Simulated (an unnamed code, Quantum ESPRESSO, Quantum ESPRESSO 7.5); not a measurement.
# puckered SnS, 1 layer: biaxial strain by an ASE script

How do the band edges of puckered SnS, 1 layer move against the vacuum when the sheet is stretched?

Method: plane-wave DFT, PBE, GBRV ultrasoft pseudopotentials (geometry by the unnamed code with PAW datasets; geometry under PBE), in Quantum ESPRESSO 7.5.

**1. Set-up**

The cell holds 4 atoms: 2 Sn and 2 S. Its edges and angles: a = 4.300 Å, b = 4.080 Å, c = 17.638 Å, α = 90.0°, β = 90.0°, γ = 90.0°. It derives from SnS. Vacuum lies along c.

**2. Relaxation with the unnamed code**

The geometry comes first, from a plane-wave PAW code, so that the later runs on this slab share one structure.

input.yaml

```yaml
crystal:
  lattice:
    - [4.3, 0.0, 0.0]
    - [0.0, 4.08, 0.0]
    - [0.0, 0.0, 17.6376]
  atoms:
    - { symbol: Sn, position: [0.06, 0.0, 0.4252279222] }
    - { symbol: S, position: [0.44, 0.5, 0.4308976278] }
    - { symbol: S, position: [0.94, 0.0, 0.5691023722] }
    - { symbol: Sn, position: [0.56, 0.5, 0.5747720778] }
kpoints:
  mp_grid: { grid: [8, 8, 1] }
hamiltonian:
  xc: pbe
scf:
  occupations: { method: fermi_dirac, width: 0.05 }
  convergence: { dr2_threshold: 1.0e-08 }
efield:
  axis: 3
  dipole_correction: true
  ramp_position: 0.97
  ramp_width: 0.04
relax:
  f_tol: 0.01
  cell: { fix: [c, alpha, beta] }
output:
  write_potential: true
  write_density: true
  volumetric_format: npy
```

Started as:

```
> dft run input.yaml --threads 2 --pin off --max-ram 4096MiB --backend cpu --events-out ev --progress --plain --runs-dir out
```

Numbers of over 12 decimals in the logs are rounded to 6 here.

The program printed:

```text
Warning: relax.cell: scf.convergence.dr2_threshold = 1e-8 eV is looser than the 4e-10 eV advised for a relaxation that steers and ends on the stress (1e-10 eV for each atom of the cell: 4). What an SCF threshold leaves in a stress goes as its square root, and in the free energy as the threshold itself, and one threshold admits the most on a small cell: [figures from the program's tests cut] Set scf.convergence.dr2_threshold to 4e-10 eV or tighter. The threshold is an SCF's pass mark: one that does not reach it within its budget of iterations ends unconverged, or closes short of it on a stop that the run arms, and scf.convergence.dr2_threshold's page says what that costs each kind of run
Engine: dft, x86_64-unknown-linux-gnu
Pseudopotentials: kind: paw
Pseudopotential: Sn, paw, valence charge 14, recommended cutoff 420 eV (normal), Sn.paw
Pseudopotential: S, paw, valence charge 6, recommended cutoff 420 eV (normal), S.paw
Functional definition: PBE
  parameter kappa = 0.804
  parameter beta = 0.066725
  exchange = pbe_x(kappa = kappa, mu = beta*pi^2/3)
  correlation = pbe_c(beta = beta)
Crystal: 4 atoms, lattice volume = 309.434 Å³
Basis set: ecut = 420 eV, 6029 PW (Γ), exchange–correlation on 60×60×240 points (8 copies of the dense FFT grid, shifted against one another)
Bands: 24, of which v1, the nominal top of the filled ones, is band 20 counted from 1 (19 counted from 0)
Symmetry: 2 space group operations
k-points: 25 of 64 (time reversal used)
Non-local potential: Sn, projectors of the file, l = 0: 2, l = 1: 2, l = 2: 2, l = 3: 2
Non-local potential: S, projectors of the file, l = 0: 2, l = 1: 2, l = 2: 2
PAW form: soft (Blöchl's): semilocal exchange-correlation on the pseudo side does not see the compensation charge
PAW one-centre angular grid: Sn, 590 points (default); XC on 64 Gauss nodes
PAW one-centre angular grid: S, 110 points (default); XC on 64 Gauss nodes
Initial density: superposition of atomic densities (neutral atoms: chi_scale 0, normalization atom), corrected by the library's trained network
Initial wavefunctions: pseudopotential atomic-orbital guess
Functional: x = pbe(κ = 0.804, μ = 0.219515), c = pbe(β = 0.066725)
SCF iter   1: F=—  HF=-13854.040880 eV  |F-HF|=—  |Δ(HF+E_count)|=         —  Δρ=1.28e-3  dr2=9.15e-3  ethr=1.77e-3  p=-0.000 e·Å  D=-1.48e-4 V/Å  ΔV_dip=0.00 eV  dr2_dipole=1.90e-7  V_vac-E_F(+/−)=4.05/4.05 eV  ⟨swp⟩=7.4  Hψ=3122  notcnv=0
efield: sawtooth ramp at fractional position 0.9700 (set: `efield.ramp_position`, or a place that a band, a saddle search or an elastic batch's reference lends), width 0.0400; the density the first Hamiltonian is built on has a dipole p = -0.000 e·Å; the dipole correction subtracts the counter field D = -1.48e-4 V/Å, which shifts the + side's vacuum level by +0.00 eV against the − side's; the planar-averaged density in the ramp window peaks in size at 1.6e-5 e/Å³
preconditioner: auto → Resta (q_TF=auto, 1.940 Å⁻¹)  ε∞=1.7  [insulator: Δε(μ)=1.508 eV  Ē_g=16.168 eV  σ=0.050 eV  W_gap=1.00  n_scr=38 (ndim 8)  ℏωp=13.4 eV  f_vac=0.623  D(μ)=0.00/eV (n_scr^D=0)  ε∞_Penn≈1.7  vacuum switching on, ρ_ref=1.9e-2 e/Å³]
SCF iter   2: F=—  HF=-13854.039552 eV  |F-HF|=—  |Δ(HF+E_count)|=   1.33e-3  Δρ=6.00e-4  dr2=1.59e-3  ethr=2.29e-5  p=0.000 e·Å  D=2.69e-5 V/Å  ΔV_dip=-0.00 eV  dr2_dipole=2.84e-7  V_vac-E_F(+/−)=4.03/4.03 eV  ⟨swp⟩=2.0  Hψ=1392  notcnv=0
SCF iter   3: F=—  HF=-13854.039520 eV  |F-HF|=—  |Δ(HF+E_count)|=   3.16e-5  Δρ=2.62e-4  dr2=2.55e-4  ethr=3.98e-6  p=-0.000 e·Å  D=-1.40e-4 V/Å  ΔV_dip=0.00 eV  dr2_dipole=8.89e-7  V_vac-E_F(+/−)=4.00/3.99 eV  ⟨swp⟩=3.0  Hψ=1108  notcnv=0
SCF iter   4: F=—  HF=-13854.039675 eV  |F-HF|=—  |Δ(HF+E_count)|=   1.55e-4  Δρ=7.19e-5  dr2=3.52e-5  ethr=6.37e-7  p=0.001 e·Å  D=3.14e-4 V/Å  ΔV_dip=-0.01 eV  dr2_dipole=6.07e-6  V_vac-E_F(+/−)=3.98/3.99 eV  ⟨swp⟩=3.0  Hψ=1108  notcnv=0
SCF iter   5: F=—  HF=-13854.039773 eV  |F-HF|=—  |Δ(HF+E_count)|=   9.77e-5  Δρ=4.69e-5  dr2=4.04e-5  ethr=8.80e-8  p=-0.001 e·Å  D=-4.77e-4 V/Å  ΔV_dip=0.01 eV  dr2_dipole=1.35e-5  V_vac-E_F(+/−)=3.98/3.97 eV  ⟨swp⟩=3.0  Hψ=1134  notcnv=0
SCF iter   6: F=—  HF=-13854.039770 eV  |F-HF|=—  |Δ(HF+E_count)|=   3.17e-6  Δρ=2.11e-5  dr2=3.52e-6  ethr=8.80e-8  p=0.000 e·Å  D=1.20e-4 V/Å  ΔV_dip=-0.00 eV  dr2_dipole=8.45e-7  V_vac-E_F(+/−)=3.98/3.98 eV  ⟨swp⟩=2.0  Hψ=713  notcnv=0
SCF iter   7: F=—  HF=-13854.039788 eV  |F-HF|=—  |Δ(HF+E_count)|=   1.81e-5  Δρ=6.13e-6  dr2=1.28e-7  ethr=8.80e-9  p=0.000 e·Å  D=1.19e-5 V/Å  ΔV_dip=-0.00 eV  dr2_dipole=6.83e-9  V_vac-E_F(+/−)=3.98/3.98 eV  ⟨swp⟩=2.0  Hψ=755  notcnv=0
SCF iter   8: F=—  HF=-13854.039788 eV  |F-HF|=—  |Δ(HF+E_count)|=   1.02e-7  Δρ=1.72e-6  dr2=1.09e-8  ethr=3.21e-10  p=0.000 e·Å  D=2.03e-6 V/Å  ΔV_dip=-0.00 eV  dr2_dipole=2.86e-10  V_vac-E_F(+/−)=3.98/3.98 eV  ⟨swp⟩=2.2  Hψ=847  notcnv=0
SCF iter   9: F=-13854.039788 eV  HF=-13854.039788 eV  |F-HF|=5.60e-10  |Δ(HF+E_count)|=   1.48e-8  Δρ=3.18e-7  dr2=3.23e-10  ethr=2.50e-11  p=-0.000 e·Å  D=-8.01e-9 V/Å  ΔV_dip=0.00 eV  dr2_dipole=4.32e-12  V_vac-E_F(+/−)=3.98/3.98 eV  ⟨swp⟩=8.9  Hψ=4022  notcnv=0
SCF 1 converged in 9 iterations: F = -13854.039788 eV  dr2 = 3.23e-10
  greatest PAW one-centre occupation: 0.992 electrons in one spin orbital (limit 2), on the Sn atom at site 3 (counted from 0), in its partial waves of l = 2
relax step   1: F+E_penalty+E_count = -13854.03978771 eV  Δ(F+E_penalty+E_count) = +0.000e0 eV  max|allowed force component| = 6.445e-1 eV/Å  Δτ_max = 0.0000 Å  P = +1.106 GPa  Ω = 309.434 Å³  fix = [c, alpha, beta]  reactions: c +0.654 GPa; beta -0.000 GPa/rad  (9 SCF iters, accepted)
Crystal: 4 atoms, lattice volume = 313.816 Å³
Basis set: ecut = 420 eV, 6101 PW (Γ), exchange–correlation on 60×60×240 points (8 copies of the dense FFT grid, shifted against one another)
Initial density: handed on by an earlier stage of this run
Initial wavefunctions: those handed on with the density
iter 1 solved again at ethr=4.31e-4 eV; its pass at ethr=3.10e-3 eV (dr2=1.72e-1 eV) is discarded
SCF iter   1: F=—  HF=-13854.203451 eV  |F-HF|=—  |Δ(HF+E_count)|=         —  Δρ=5.72e-3  dr2=1.74e-1  ethr=4.31e-4  p=-0.000 e·Å  D=-3.47e-8 V/Å  ΔV_dip=0.00 eV  dr2_dipole=2.37e-13  V_vac-E_F(+/−)=4.03/4.03 eV  ⟨swp⟩=1.1  Hψ=4298  notcnv=0
[...]
SCF iter   9: F=-13854.195406 eV  HF=-13854.195406 eV  |F-HF|=2.78e-10  |Δ(HF+E_count)|=   1.27e-9  Δρ=2.70e-7  dr2=4.90e-10  ethr=2.50e-11  p=-0.000 e·Å  D=-2.72e-6 V/Å  ΔV_dip=0.00 eV  dr2_dipole=9.46e-11  V_vac-E_F(+/−)=3.87/3.87 eV  ⟨swp⟩=9.1  Hψ=3909  notcnv=0
SCF 3 converged in 9 iterations: F = -13854.195406 eV  dr2 = 4.90e-10
  greatest PAW one-centre occupation: 0.992 electrons in one spin orbital (limit 2), on the Sn atom at site 0 (counted from 0), in its partial waves of l = 2
relax step   3: F+E_penalty+E_count = -13854.19540586 eV  Δ(F+E_penalty+E_count) = -3.027e-2 eV  max|allowed force component| = 7.557e-2 eV/Å  Δτ_max = 0.0642 Å  P = -0.065 GPa  Ω = 311.292 Å³  energy of the carried Pulay correction = -1.180e-4 eV  fix = [c, alpha, beta]  reactions: c -0.184 GPa; beta +0.000 GPa/rad  (9 SCF iters, accepted)
[...]
relax step   4: F+E_penalty+E_count = -13854.19654624 eV  Δ(F+E_penalty+E_count) = -1.140e-3 eV  max|allowed force component| = 2.060e-2 eV/Å  Δτ_max = 0.0079 Å  P = +0.003 GPa  Ω = 311.003 Å³  energy of the carried Pulay correction = -9.976e-5 eV  fix = [c, alpha, beta]  reactions: c -0.035 GPa; beta -0.000 GPa/rad  (7 SCF iters, accepted)
[...]
relax step   5: F+E_penalty+E_count = -13854.19670152 eV  Δ(F+E_penalty+E_count) = -1.553e-4 eV  max|allowed force component| = 4.547e-3 eV/Å  Δτ_max = 0.0051 Å  P = +0.006 GPa  Ω = 310.977 Å³  energy of the carried Pulay correction = -9.811e-5 eV  fix = [c, alpha, beta]  reactions: c +0.005 GPa; beta -0.000 GPa/rad  (7 SCF iters, accepted)
Initial wavefunctions: pseudopotential atomic-orbital guess (no wavefunctions were taken with the density)
iter 1 solved again at ethr=6.28e-7 eV; its pass at ethr=3.10e-3 eV (dr2=2.51e-4 eV) is discarded
SCF iter   1: F=—  HF=-13854.196738 eV  |F-HF|=—  |Δ(HF+E_count)|=         —  Δρ=4.41e-6  dr2=1.43e-8  ethr=6.28e-7  p=-0.000 e·Å  D=-2.70e-6 V/Å  ΔV_dip=0.00 eV  dr2_dipole=4.35e-10  V_vac-E_F(+/−)=3.89/3.89 eV  ⟨swp⟩=3.8  Hψ=4986  notcnv=0
efield: sawtooth ramp at fractional position 0.9700 (set: `efield.ramp_position`, or a place that a band, a saddle search or an elastic batch's reference lends), width 0.0400; the density the first Hamiltonian is built on has a dipole p = -0.000 e·Å; the dipole correction subtracts the counter field D = -2.70e-6 V/Å, which shifts the + side's vacuum level by +0.00 eV against the − side's; the planar-averaged density in the ramp window peaks in size at 1.4e-7 e/Å³
eigensolver tolerance schedule: the retry pair's looser diagonalisation over-reported the residual by 17577.17 of it (diagonalisation noise at an unbounded share of the residual, at the tolerance the schedule requests for it); recorded, not acted on — ethr = c·dr2/N_el stays at c = 1.0e-1
preconditioner: auto → Resta (q_TF=auto, 1.938 Å⁻¹)  ε∞=1.7  [insulator: Δε(μ)=1.564 eV  Ē_g=15.991 eV  σ=0.050 eV  W_gap=1.00  n_scr=38 (ndim 8)  ℏωp=13.3 eV  f_vac=0.619  D(μ)=0.00/eV (n_scr^D=0)  ε∞_Penn≈1.7  vacuum switching on, ρ_ref=1.9e-2 e/Å³]
SCF iter   2: F=—  HF=-13854.196787 eV  |F-HF|=—  |Δ(HF+E_count)|=   4.86e-5  Δρ=2.20e-6  dr2=7.05e-9  ethr=2.50e-11  p=0.000 e·Å  D=4.25e-6 V/Å  ΔV_dip=-0.00 eV  dr2_dipole=1.06e-9  V_vac-E_F(+/−)=3.89/3.89 eV  ⟨swp⟩=9.7  Hψ=5498  notcnv=0
SCF iter   3: F=-13854.196787 eV  HF=-13854.196787 eV  |F-HF|=2.60e-7  |Δ(HF+E_count)|=   2.68e-7  Δρ=1.34e-6  dr2=4.01e-9  ethr=1.76e-11  p=-0.000 e·Å  D=-4.37e-6 V/Å  ΔV_dip=0.00 eV  dr2_dipole=1.10e-9  V_vac-E_F(+/−)=3.89/3.89 eV  ⟨swp⟩=7.1  Hψ=3774  notcnv=0
SCF 6 converged in 3 iterations: F = -13854.196787 eV  dr2 = 4.01e-9
relax step   6: F+E_penalty+E_count = -13854.19678733 eV  Δ(F+E_penalty+E_count) = -8.580e-5 eV  max|allowed force component| = 4.541e-3 eV/Å  Δτ_max = 0.0000 Å  P = +0.005 GPa  Ω = 310.977 Å³  fix = [c, alpha, beta]  reactions: c +0.004 GPa; beta -0.000 GPa/rad  stress off target by 1.36e-2 GPa on what of the cell is left free  SCF on the basis re-selected at this cell (its energy is not comparable with the rows above)  (3 SCF iters)
basis re-selected at this cell: Δ(F+E_penalty+E_count) = -8.580e-5 eV, ΔP = -0.001 GPa vs the last step (what re-selecting the basis moved, of the pressure what is left beyond the Pulay correction that the steps carried, after the strain that the cell walked since its last selection, with what the two solves' SCF thresholds leave and, on support functions, any second-order correction that the steps lacked; it is no m [...]
WARN: The input density's exchange-correlation potential varies sharply where the density is thin. Do not read a vacuum level from v_tot or v_xc, or from such a field of the output density. On a cell that repeats whose density bears no net charge and no dipole along the vacuum's axis use v_es (v_loc + v_h of the components); under efield.dipole_correction with no amplitude use v_es + v_field, which holds any external [...]
SCF converged after 3 iterations
Free energy (F): -13854.196787 eV
Harris-Foulkes:  -13854.196787 eV  (|F-HF|=2.60e-7)
Internal energy: -13854.196787 eV  (E = F + TS)
E sigma→0 (E₀):  -13854.196787 eV
Entropy (-TS):   -0.000000 eV (-0.000 meV/atom)
Fermi energy:    0.034520 eV
Dipole field:    D = 0.000031 V/Å  (p = 0.000054 e·Å, saw-weighted, corrected)
Work function:   Φ+ = 3.8896 eV   Φ− = 3.8902 eV
Levels:          The Fermi level and band energies are counted from a zero that moves with the ramp; work functions are not
--- Per-component energies (eV) ---
  E_band       = -546.556441
  E_kinetic    = 582.061666
  E_local      = -14707.092318  (includes V_loc(G=0)·N_el)
  E_nonlocal   = -8.471316
  E_hartree    = 7331.814452
  E_xc         = -959.458502
  E_vxc        = -366.135597  (∫ρ·V_xc dr)
  E_paw        = -9467.171852  (= ΣΔE_a)
  E_vpaw       = -710.546808  (= ΣTr[D̂ρ^β])
  E_aug_tail   = 0.000002  (compensation charges beyond the density's cutoff)
  E_efield     = 0.000000  (sawtooth field / dipole correction)
  E_vefield    = -0.000222  (∫n·V_field dr)
  E_ewald      = 3374.121080
  E_smearing   = -0.000000  (= −TS)
  E_closure    = -0.000000  (closes the sum)
  Σ components = -13854.196787   (vs F -13854.196787, Δ=0.00e0)
--- Forces (eV/Å), atoms counted from 1 ---
  atom   1  Sn    -0.00453219    -0.00000000    -0.00195160
  atom   2  S      0.00453454     0.00000000    -0.00083640
  atom   3  S      0.00454280     0.00000000     0.00074919
  atom   4  Sn    -0.00453637    -0.00000000     0.00202752
  max |Σ_I F_I| component: 1.13e-5 eV/Å
--- Stress (GPa, compression-positive) ---
       -0.003116      -0.000000       0.000003
       -0.000000       0.013586       0.000000
        0.000003       0.000000       0.003944
  P = ⅓ Tr σ = 0.0048 GPa (0.048 kbar)
--- Band table (eV; the first three rows and the last of 25) ---
  k-point 0: bands = [... 16 lower, -3.6700, -2.4152, -2.3887, -0.8789, 0.9997, 2.6421, 3.0459, 3.3289]
  k-point 1: bands = [... 16 lower, -3.5382, -2.4246, -2.0694, -0.9615, 1.1244, 2.7742, 2.9253, 3.0688]
  k-point 2: bands = [... 16 lower, -3.2082, -2.3498, -1.5216, -1.2069, 1.4942, 1.6301, 2.5742, 2.8926]
  k-point 24: bands = [... 16 lower, -3.9106, -3.9106, -2.1582, -2.1582, 2.8851, 2.8851, 3.7511, 3.7511]
--- Relaxed structure (5 steps of the walk, 5 accepted, 1 SCFs on fresh bases) ---
  F+E_penalty+E_count = -13854.19678733 eV   max|allowed force component| = 4.541e-3 eV/Å   (the final SCF, on the basis selected at the relaxed cell)
  cell:  # Å, volume = 310.9773 Å³
    - [4.336400, 0.0, 0]
    - [0.0, 4.065930, 0.0]
    - [0, 0.0, 17.6376]
  atoms:
    - { symbol: Sn, position: [0.042460, 0.0, 0.418940] }
    - { symbol: S, position: [0.457539, 0.500000, 0.435540] }
    - { symbol: S, position: [0.957540, 0.0, 0.564460] }
    - { symbol: Sn, position: [0.542460, 0.500000, 0.581060] }
```

It took 24 s on 2 threads of Intel Xeon 6975P-C (Granite Rapids), shared host; peak memory 0.61 GiB.

The steps of the relaxation:

```tsv
step	energy less that of the first step (eV)	largest force component (eV/Å)	pressure (GPa)	volume (Å³)
1	0.0000	0.6445	1.11	309.43
2	-0.1253	0.4100	-0.62	313.82
3	-0.1556	0.0756	-0.07	311.29
4	-0.1568	0.0206	0.00	311.00
5	-0.1569	0.0045	0.01	310.98
6*	-0.1570	0.0045	0.00	310.98
```

Relaxation steps marked * repeat the geometry before them on a plane-wave basis chosen anew for their cell, so energy and pressure can jump there.

```tsv
cell as run	before	after	change
a (Å)	4.300	4.336	+0.8 %
b (Å)	4.080	4.066	-0.3 %
```

The atoms that moved most (Å, along periodic axes as changes of fractional coordinates times the final cell, across vacuum about the mean position):

```tsv
atom	dx	dy	dz	length
Sn1	-0.076	0.000	-0.111	0.134
Sn4	-0.076	0.000	0.111	0.134
S3	0.076	0.000	-0.082	0.112
S2	0.076	0.000	0.082	0.112
```

Final coordinates:

```xyz
4
Lattice="4.3364 0.0000 0.0000 0.0000 4.0659 0.0000 0.0000 0.0000 17.6376" Properties=species:S:1:pos:R:3
Sn    0.1841    0.0000    7.3891
S     1.9841    2.0330    7.6819
S     4.1523    0.0000    9.9557
Sn    2.3523    2.0330   10.2485
```

This step gave:

```
free energy                                                      : -13854.1968 eV
Fermi energy                                                     : 0.03452 eV
gap by band count                                                : 1.564 eV
symmetry operations                                              : 2
dipole along the normal                                          : 5.40e-5 e·Å
vacuum level at the upper face over a Fermi level inside the gap : 3.890 eV
vacuum level at the lower face over a Fermi level inside the gap : 3.890 eV
```

(Continued in part 2 of 2.)

[Logs are printed without paths, hosts, clocks, repeated set-up lines and the standing remarks that a program may print on its own settings, such as how far it seeks lower states.]

[Hosts, paths, dates, database ids (printed as entryN), source tags and the programs' standing remarks are cut or masked in the printed files.]

[Maps of the electrostatic potential energy from the unnamed code leave out the sawtooth potential of an applied field or a dipole correction, so their vacuum need not be flat; planar profiles and work functions include it.]
